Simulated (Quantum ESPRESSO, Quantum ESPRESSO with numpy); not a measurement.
## LuSb (invented, zincblende type): electron mobility, acoustic against temperature, fitted and tested on a withheld row

System: LuSb (invented, zincblende type), 1 Lu and 1 Sb in the cell, space group F-43m. Cell as run: a = 4.772, b = 4.772, c = 4.772 Å, angles 60.0, 60.0, 60.0°, 2 atoms. From the study “LuSb (invented, zincblende type): polar coupling, polarons and model mobilities”.

Method: DFT PBEsol, scalar-relativistic, plane waves, PseudoDojo stringent norm-conserving pseudopotentials (Quantum ESPRESSO 7.5). Settings shared by all rows: cutoff 100 Ry, fixed occupations. The relaxation-time mobilities include in-scattering, computed again from the inputs after a first pass without it. The continuum model cannot tell whether a carrier traps itself on a few atoms, as holes do in many halides and oxides. Two models stand side by side: the polaron model dresses the carrier and counts polar modes alone, while the relaxation-time model keeps the bare mass and adds acoustic and impurity scattering, so their mobilities need not agree. Hellwarth's formula also reads low where kT is well under the phonon energy, by about 3kT/2ħω. These are closed-form models on parabolic, isotropic bands, good for trends.

Models at n = N_ionised = 1e16 cm^-3; no intervalley or optical deformation scattering.

The table, with one value held back:

| temperature (K) | electron mobility, acoustic (cm²/Vs) |
| --- | --- |
| 100 | 2240 |
| 150 | 1220 |
| 200 | 793 |
| 300 | 432 |
| 400 | 280 |
| 500 | 201 |
| 700 | ? |

Choose a law, fit it, and give the withheld electron mobility, acoustic (temperature = 700 K).

**Law.** Phonon-limited mobilities often follow a power of the temperature over a limited range, a straight line of ln μ against ln T. Only rows from 200 K up are used. In symbols, ln μ = c0 + c1 ln T, with electron mobility, acoustic in cm²/Vs.

**Fit.** Least squares on 4 rows: the means are 5.80205 for ln T and 5.92057 for ln μ; the sums about the means are Sxx = 0.469506 and Sxy = -0.703765. So c1 = Sxy/Sxx = -1.4989 and c0 = 5.92057 − c1 × 5.80205 = 14.618.

| temperature (K) | ln T | ln μ | computed | fit | computed − fit |
| --- | --- | --- | --- | --- | --- |
| 200 | 5.2983 | 6.6758 | 793 | 793.4 | -0.4 |
| 300 | 5.7038 | 6.0684 | 432 | 432.1 | -0.1 |
| 400 | 5.9915 | 5.6348 | 280 | 280.7 | -0.7 |
| 500 | 6.2146 | 5.3033 | 201 | 200.9 | 0.1 |

The exponent is c1 = -1.5, so μ goes as T^-1.5 over this range. This recovers the T^(−3/2) law that the deformation-potential formula has built in.

**Prediction.** At temperature = 700 K, ln T = 6.5511, the fit gives ln μ = 4.7986, so the law predicts 121.3 cm²/Vs. The computed value is 121 cm²/Vs, within one unit of its last digit of the prediction. The row lies beyond the fitted rows, so this is an extrapolation.

Wall times in the study that this comes from, which may hold more runs than are used here (PBEsol, LuSb, 2 atoms, cutoff 100 Ry), on shared hosts:

| program | run | k-mesh | dense mesh | hardware | runs | wall time |
| --- | --- | --- | --- | --- | --- | --- |
| Quantum ESPRESSO's pw.x | SCF | 4×4×4 | – | 4 MPI ranks of Arm Neoverse V1 | 1 | 19 s |
| Quantum ESPRESSO's pw.x | cell relaxation | 6×6×6 | – | 4 MPI ranks of Arm Neoverse V1 | 1 | 6 min |
| Quantum ESPRESSO's pw.x | SCF | 6×6×6 | – | 4 MPI ranks of Arm Neoverse V1 | 5 | 21 to 46 s each |
| Quantum ESPRESSO's pw.x | states at fixed density | 18×18×18 | 18×18×18 | 4 MPI ranks of Arm Neoverse V1 | 1 | 2 min |
| Quantum ESPRESSO's pw.x | bands at fixed density | – | – | 4 MPI ranks of Arm Neoverse V1 | 8 | 4.3 to 60 s each |
| Quantum ESPRESSO's pw.x | relaxation of atoms | 6×6×6 | – | 4 MPI ranks of Arm Neoverse V1 | 2 | 3.4 to 3.6 min each |
| Quantum ESPRESSO's ph.x | phonons by linear response | 6×6×6 | – | 4 MPI ranks of Arm Neoverse V1 | 1 | 16 min |
| Quantum ESPRESSO's dynmat.x | zone-centre modes, IR and Raman | 6×6×6 | – | 1 thread of Arm Neoverse V1 | 2 | 0.45 to 0.46 s each |

Each time is that of one step. Some steps read the files of earlier runs, which need not all be listed here.

[Hosts, paths, dates, database ids (printed as entryN), source tags and the programs' standing remarks are cut or masked in the printed files.]
